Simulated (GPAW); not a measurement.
# Settings that the conductance of a Cu chain with one bond drawn out by 0.6 Å needs, part 3 of 3

How do the numerical settings move the conductance of a Cu chain with one bond drawn out by 0.6 Å?

GPAW 26.7.0; GPAW LCAO, PAW setups; Landauer transmission from Green's functions with principal layers (ASE), zero bias.

So far, conductance (G₀): step 2 (base settings) 0.984; step 10 (smearing 0.2 eV) 0.930; step 11 (smearing 0.4 eV) 0.928; step 13 (energies [-3, 3, 0.2] eV) 1.05; step 14 (energies [-3, 3, 0.1] eV) 0.963.

### 15. Energy step: de = 0.025

run.py reads:

```python
import json
import numpy as np
from ase import Atoms
from ase.transport.calculators import TransportCalculator
from gpaw import GPAW, FermiDirac
from gpaw.lcao.tools import get_lcao_hamiltonian
from scipy.linalg import eigh

# The junction with lead layers at both ends, along the third cell vector
device = Atoms(
    ['Cu', 'Cu', 'Cu', 'Cu', 'Cu', 'Cu', 'Cu', 'Cu', 'Cu', 'Cu'],
    positions=[
        [4.50000, 4.50000, 1.15000],
        [4.50000, 4.50000, 3.45000],
        [4.50000, 4.50000, 5.75000],
        [4.50000, 4.50000, 8.05000],
        [4.50000, 4.50000, 10.35000],
        [4.50000, 4.50000, 13.25000],
        [4.50000, 4.50000, 15.55000],
        [4.50000, 4.50000, 17.85000],
        [4.50000, 4.50000, 20.15000],
        [4.50000, 4.50000, 22.45000]],
    cell=[[9.0, 0.0, 0.0], [0.0, 9.0, 0.0], [0.0, 0.0, 23.6]],
    pbc=True)

# One principal layer of the lead: the first 3 atoms of the device
lead = Atoms(
    ['Cu', 'Cu', 'Cu'],
    positions=[
        [4.50000, 4.50000, 1.15000],
        [4.50000, 4.50000, 3.45000],
        [4.50000, 4.50000, 5.75000]],
    cell=[[9.0, 0.0, 0.0], [0.0, 9.0, 0.0], [0.0, 0.0, 6.9]],
    pbc=True)

settings = dict(mode='lcao', basis='dzp', xc='PBE', h=0.2,
                occupations=FermiDirac(0.1), maxiter=250,
                mixer=dict(beta=0.1, nmaxold=8, weight=100.0),
                convergence=dict(density=0.0001))
energies = np.arange(-3, 3 + 1e-9, 0.025)
eta = 0.0001
n1, n2 = 1, 1
# k and -k transmit alike, so half of the mesh across the current serves
mesh = [(i, j) for i in range(n1) for j in range(n2) if (i, j) <= (-i % n1, -j % n2)]
weights = np.array([1 if (i, j) == (-i % n1, -j % n2) else 2 for i, j in mesh]) / (n1 * n2)

# [... helper functions left out ...]
fermi_lead = ground_state(lead, (1, 1, 16), 'lead.txt')
fermi_device = ground_state(device, (1, 1, 3), 'device.txt')
# [... loop over the mesh left out, but for ...]
        # Shift the lead onto the potential of the device's first layer
        shift = ((H[:, 0, 0] - H0[:, 0, 0]) / S0[0, 0]).real.mean()
# [...]
kT = 8.617333e-5 * 500
bias = [0.1, 0.2, 0.5, 1.0, 1.5, 2.0]
# [... integrals and printing left out ...]
```

Launch:

```console
OMP_NUM_THREADS=1 OPENBLAS_NUM_THREADS=1 python run.py
```

Output:

```text
basis functions: device 150, principal layer 45
Fermi level: lead -3.6828 eV, device -3.6899 eV; lead shifted by -0.0060 eV
largest coupling past the next layer 4.59e-05 eV, largest misfit of the first layer 0.011 eV
  E-E_F (eV)   T (one spin)  [channel counts left out]
    -3.000    1.8071e-01
    -2.975    1.9077e-01
    -2.950    2.0090e-01
[...]
2.975    9.6686e-01
     3.000    9.6694e-01
conductance at 500 K: 0.96511 G0 a cell; thermopower 13.15 uV/K
current from the zero-bias T(E) at 0.1 V: 7.5339 uA
current from the zero-bias T(E) at 0.2 V: 15.448 uA
current from the zero-bias T(E) at 0.5 V: 45.304 uA
current from the zero-bias T(E) at 1.0 V: 103.92 uA
current from the zero-bias T(E) at 1.5 V: 156.44 uA
current from the zero-bias T(E) at 2.0 V: 202.61 uA
```

The job ended after 34 s (1 thread of Arm Neoverse V2, shared host; peak memory 0.79 GiB).

The conductance, 0.965 G₀, lies 2.0 % below that of the base run.

### 16. Varying the energy step: de = 0.0125

run.py, as its differences from that of step 15:

```diff
@@ -39,3 +39,3 @@
                 convergence=dict(density=0.0001))
-energies = np.arange(-3, 3 + 1e-9, 0.025)
+energies = np.arange(-3, 3 + 1e-9, 0.0125)
 eta = 0.0001
```

Output:

```text
basis functions: device 150, principal layer 45
Fermi level: lead -3.6828 eV, device -3.6899 eV; lead shifted by -0.0060 eV
largest coupling past the next layer 4.59e-05 eV, largest misfit of the first layer 0.011 eV
  E-E_F (eV)   T (one spin)  [channel counts left out]
    -3.000    1.8071e-01
    -2.987    1.8573e-01
    -2.975    1.9077e-01
[...]
2.988    9.6691e-01
     3.000    9.6694e-01
conductance at 500 K: 0.9623 G0 a cell; thermopower 12.45 uV/K
current from the zero-bias T(E) at 0.1 V: 7.5086 uA
current from the zero-bias T(E) at 0.2 V: 15.379 uA
current from the zero-bias T(E) at 0.5 V: 45.187 uA
current from the zero-bias T(E) at 1.0 V: 103.87 uA
current from the zero-bias T(E) at 1.5 V: 156.37 uA
current from the zero-bias T(E) at 2.0 V: 202.53 uA
```

Run time: 37 s. Hardware: 1 thread; peak memory 0.79 GiB.

The conductance, 0.962 G₀, lies 2.2 % below that of the base run.

### 17. Convergence in the energy step

The runs and the base run on one axis.

This step: convergence of the conductance (GPAW 26.7.0).

Conductance against energy step:

| energy step (eV) | conductance (G₀) |
| --- | --- |
| 0.0125 | 0.962 |
| 0.0250 | 0.965 |
| 0.0750 | 0.984 |
| 0.1000 | 0.963 |
| 0.2000 | 1.05 |

### 18. Periods in a principal layer

A principal layer must be long enough that orbitals couple only to the neighbouring layers.

This step: GPAW LCAO, PAW setups; Landauer transmission from Green's functions with principal layers (ASE), zero bias (GPAW 26.7.0).

run.py, as its differences from that of step 16:

```diff
@@ -25,10 +25,8 @@
 
-# One principal layer of the lead: the first 3 atoms of the device
+# One principal layer of the lead: the first 1 atoms of the device
 lead = Atoms(
-    ['Cu', 'Cu', 'Cu'],
+    ['Cu'],
     positions=[
-        [4.50000, 4.50000, 1.15000],
-        [4.50000, 4.50000, 3.45000],
-        [4.50000, 4.50000, 5.75000]],
-    cell=[[9.0, 0.0, 0.0], [0.0, 9.0, 0.0], [0.0, 0.0, 6.9]],
+        [4.50000, 4.50000, 1.15000]],
+    cell=[[9.0, 0.0, 0.0], [0.0, 9.0, 0.0], [0.0, 0.0, 2.3]],
     pbc=True)
@@ -39,3 +37,3 @@
                 convergence=dict(density=0.0001))
-energies = np.arange(-3, 3 + 1e-9, 0.0125)
+energies = np.arange(-3, 3 + 1e-9, 0.075)
 eta = 0.0001
@@ -47,3 +45,3 @@
 # [... helper functions left out ...]
-fermi_lead = ground_state(lead, (1, 1, 16), 'lead.txt')
+fermi_lead = ground_state(lead, (1, 1, 48), 'lead.txt')
 fermi_device = ground_state(device, (1, 1, 3), 'device.txt')
```

Output:

```text
LinAlgError: The leading minor of order 14 of B is not positive definite. The factorization of B could not be completed and no eigenvalues or eigenvectors were computed.
```

It took 28 s on 1 thread; peak memory 0.75 GiB.

The run ended with an error.

The program's message: “LinAlgError: The leading minor of order 14 of B is not positive definite. The factorization of B could not be completed and no eigenvalues or eigenvectors were computed.”

### 19. Varying the periods in a principal layer

run.py, as its differences from that of step 18:

```diff
@@ -25,8 +25,9 @@
 
-# One principal layer of the lead: the first 1 atoms of the device
+# One principal layer of the lead: the first 2 atoms of the device
 lead = Atoms(
-    ['Cu'],
+    ['Cu', 'Cu'],
     positions=[
-        [4.50000, 4.50000, 1.15000]],
-    cell=[[9.0, 0.0, 0.0], [0.0, 9.0, 0.0], [0.0, 0.0, 2.3]],
+        [4.50000, 4.50000, 1.15000],
+        [4.50000, 4.50000, 3.45000]],
+    cell=[[9.0, 0.0, 0.0], [0.0, 9.0, 0.0], [0.0, 0.0, 4.6]],
     pbc=True)
@@ -45,3 +46,3 @@
 # [... helper functions left out ...]
-fermi_lead = ground_state(lead, (1, 1, 48), 'lead.txt')
+fermi_lead = ground_state(lead, (1, 1, 24), 'lead.txt')
 fermi_device = ground_state(device, (1, 1, 3), 'device.txt')
```

Output:

```text
basis functions: device 150, principal layer 30
Fermi level: lead -3.6828 eV, device -3.6899 eV; lead shifted by -0.0060 eV
largest coupling past the next layer 7.20e-03 eV, largest misfit of the first layer 0.011 eV
  E-E_F (eV)   T (one spin)  [channel counts left out]
    -3.000    1.8077e-01
    -2.925    2.1114e-01
    -2.850    2.4233e-01
    -2.775    2.7445e-01
    -2.700    3.0740e-01
    -2.625    3.4088e-01
    -2.550    3.7446e-01
    -2.475    4.0759e-01
    -2.400    4.3974e-01
    -2.325    4.7042e-01
    -2.250    4.9922e-01
    -2.175    5.2588e-01
    -2.100    5.5028e-01
    -2.025    5.7240e-01
    -1.950    5.9236e-01
    -1.875    6.1035e-01
[...]
2.475    9.6011e-01
     2.550    9.6146e-01
     2.625    9.6276e-01
     2.700    9.6400e-01
     2.775    9.6517e-01
     2.850    9.6627e-01
     2.925    9.6728e-01
     3.000    9.6820e-01
conductance at 500 K: 0.99273 G0 a cell; thermopower 16.95 uV/K
current from the zero-bias T(E) at 0.1 V: 7.7657 uA
current from the zero-bias T(E) at 0.2 V: 15.983 uA
current from the zero-bias T(E) at 0.5 V: 46.031 uA
current from the zero-bias T(E) at 1.0 V: 104.57 uA
current from the zero-bias T(E) at 1.5 V: 157.5 uA
current from the zero-bias T(E) at 2.0 V: 203.71 uA
```

Elapsed: 29 s, on 1 thread; peak memory 0.76 GiB.

This step gave:

```yaml
conductance: 0.9927 G₀
largest_coupling_past_the_next_principal_layer: 0.007196 eV
basis_functions_of_a_principal_layer: 30
transmission_at_the_fermi_level_one_spin: 0.9389
```

One spin. Table of transmission, zone mean by energy, zero at the Fermi level:

| energy (eV) | transmission, zone mean |
| --- | --- |
| -3.00 | 0.181 |
| -2.77 | 0.274 |
| -2.55 | 0.374 |
| -2.40 | 0.440 |
| -2.17 | 0.526 |
| -1.95 | 0.592 |
| -1.73 | 0.644 |
| -1.57 | 0.705 |
| -1.35 | 0.843 |
| -1.12 | 1.11 |
| -0.90 | 1.41 |
| -0.75 | 1.60 |
| -0.53 | 1.96 |
| -0.30 | 2.32 |
| -0.07 | 0.935 |
| 0.00 | 0.939 |
| 0.07 | 0.941 |
| 0.30 | 0.944 |
| 0.53 | 0.945 |
| 0.75 | 0.944 |
| 0.90 | 0.944 |
| 1.12 | 0.943 |
| 1.35 | 0.944 |
| 1.57 | 0.945 |
| 1.73 | 0.947 |
| 1.95 | 0.950 |
| 2.17 | 0.954 |
| 2.40 | 0.959 |
| 2.55 | 0.961 |
| 2.77 | 0.965 |
| 3.00 | 0.968 |

Not self-consistent under bias; the bias window is split evenly. The current through one cell, from the zero-bias transmission by bias:

| bias (V) | current through one cell, from the zero-bias transmission (μA) |
| --- | --- |
| 0.100 | 7.77 |
| 0.200 | 16.0 |
| 0.500 | 46.0 |
| 1.000 | 105 |
| 1.500 | 157 |
| 2.000 | 204 |

The conductance, 0.993 G₀, lies 0.8 % above that of the base run. Couplings past the next layer reach 0.0072 eV, small for the conductance, though enough to leave ripples in T(E); the matrix elements of the cell's first layer differ from the bulk lead's by up to 0.011 eV. That layer keeps its own values in the calculation, and only beyond it is the lead taken as perfect.

### 20. Varying the periods in a principal layer

run.py, as its differences from that of step 19:

```diff
@@ -25,9 +25,11 @@
 
-# One principal layer of the lead: the first 2 atoms of the device
+# One principal layer of the lead: the first 4 atoms of the device
 lead = Atoms(
-    ['Cu', 'Cu'],
+    ['Cu', 'Cu', 'Cu', 'Cu'],
     positions=[
         [4.50000, 4.50000, 1.15000],
-        [4.50000, 4.50000, 3.45000]],
-    cell=[[9.0, 0.0, 0.0], [0.0, 9.0, 0.0], [0.0, 0.0, 4.6]],
+        [4.50000, 4.50000, 3.45000],
+        [4.50000, 4.50000, 5.75000],
+        [4.50000, 4.50000, 8.05000]],
+    cell=[[9.0, 0.0, 0.0], [0.0, 9.0, 0.0], [0.0, 0.0, 9.2]],
     pbc=True)
@@ -46,3 +48,3 @@
 # [... helper functions left out ...]
-fermi_lead = ground_state(lead, (1, 1, 24), 'lead.txt')
+fermi_lead = ground_state(lead, (1, 1, 12), 'lead.txt')
 fermi_device = ground_state(device, (1, 1, 3), 'device.txt')
```

Output:

```text
basis functions: device 150, principal layer 60
Fermi level: lead -3.6827 eV, device -3.6899 eV; lead shifted by -0.0061 eV
largest coupling past the next layer 1.26e-15 eV, largest misfit of the first layer 0.049 eV
  E-E_F (eV)   T (one spin)  [channel counts left out]
    -3.000    1.8063e-01
    -2.925    2.1108e-01
    -2.850    2.4235e-01
[...]
2.925    9.6666e-01
     3.000    9.6693e-01
conductance at 500 K: 0.98455 G0 a cell; thermopower 16.91 uV/K
current from the zero-bias T(E) at 0.1 V: 7.7023 uA
current from the zero-bias T(E) at 0.2 V: 15.856 uA
current from the zero-bias T(E) at 0.5 V: 45.712 uA
current from the zero-bias T(E) at 1.0 V: 103.87 uA
current from the zero-bias T(E) at 1.5 V: 156.5 uA
current from the zero-bias T(E) at 2.0 V: 202.66 uA
```

It took 32 s on 1 thread; peak memory 0.8 GiB.

One spin. Transmission, zone mean against energy, zero at the Fermi level:

| energy (eV) | transmission, zone mean |
| --- | --- |
| -3.00 | 0.181 |
| -2.85 | 0.242 |
| -2.70 | 0.308 |
| -2.55 | 0.375 |
| -2.33 | 0.471 |
| -2.17 | 0.526 |
| -2.02 | 0.572 |
| -1.88 | 0.610 |
| -1.73 | 0.643 |
| -1.57 | 0.704 |
| -1.35 | 0.843 |
| -1.20 | 1.03 |
| -1.05 | 1.20 |
| -0.90 | 1.41 |
| -0.75 | 1.60 |
| -0.60 | 1.81 |
| -0.38 | 2.17 |
| -0.30 | 2.30 |
| -0.23 | 1.91 |
| -0.07 | 0.926 |
| 0.00 | 0.931 |
| 0.07 | 0.934 |
| 0.23 | 0.939 |
| 0.38 | 0.941 |
| 0.60 | 0.943 |
| 0.75 | 0.944 |
| 0.90 | 0.945 |
| 1.05 | 0.946 |
| 1.20 | 0.947 |
| 1.35 | 0.948 |
| 1.57 | 0.950 |
| 1.73 | 0.952 |
| 1.88 | 0.954 |
| 2.02 | 0.957 |
| 2.17 | 0.959 |
| 2.33 | 0.961 |
| 2.55 | 0.964 |
| 2.70 | 0.965 |
| 2.85 | 0.966 |
| 3.00 | 0.967 |

The conductance equals that of the base run to 0.2 %. Couplings past the next layer reach 1.3e-15 eV, small enough to drop; the matrix elements of the cell's first layer differ from the bulk lead's by up to 0.049 eV. That layer keeps its own values in the calculation, and only beyond it is the lead taken as perfect.

### 21. Convergence in the periods in a principal layer

The runs and the base run on one axis.

This step: convergence of the conductance (GPAW 26.7.0).

Table of conductance by periods in a principal layer:

| periods in a principal layer | conductance (G₀) |
| --- | --- |
| 2.000 | 0.993 |
| 3.000 | 0.984 |
| 4.000 | 0.985 |

### 22. Results

```
conductance at the base settings                                           : 0.984 G₀
range over the lead periods between scatterer and principal layer (0 to 6) : 0.959 to 0.984 G₀
range over the smearing (0.01 to 0.4 eV)                                   : 0.928 to 1.64 G₀
range over the energy step (0.0125 to 0.2 eV)                              : 0.962 to 1.05 G₀
range over the periods in a principal layer (2 to 4)                       : 0.984 to 0.993 G₀
```

What this shows: At the base settings the conductance, averaged at 500 K, is 0.984 G₀. In the lead periods between scatterer and principal layer, no value tried moves the conductance by 3 %. The smearing of the SCF moves the conductance between 0.928 and 1.64 G₀; a narrow width also needs more k-points. In the energy step, 0.1 eV already gives the conductance within 3 % of the finest value tried; currents at finite bias may need more. In the periods in a principal layer, no value tried moves the conductance by 3 %. Over the ranges tried, the smearing moves it most, counted as a ratio. The geometry was built from estimated bond lengths and not relaxed, so the numbers describe this model structure. An evenly spaced straight chain is an idealisation: free chains tend to dimerise, zigzag or, where a band edge lies near the Fermi level, turn magnetic. The currents use the zero-bias T(E) throughout, which holds only while the bias is small against the distance to the nearest feature. Within about eight thermal energies of the Fermi level ln T(E) bends sharply from one computed energy to the next, or the lead's channel count changes, so the thermal averages, above all the thermopower, rest on an interpolation that may be rough.

[Logs are printed without paths, hosts, clocks, repeated set-up lines and the standing remarks that a program may print on its own settings, such as how far it seeks lower states.]

[Hosts, paths, dates, database ids (printed as entryN), source tags and the programs' standing remarks are cut or masked in the printed files.]
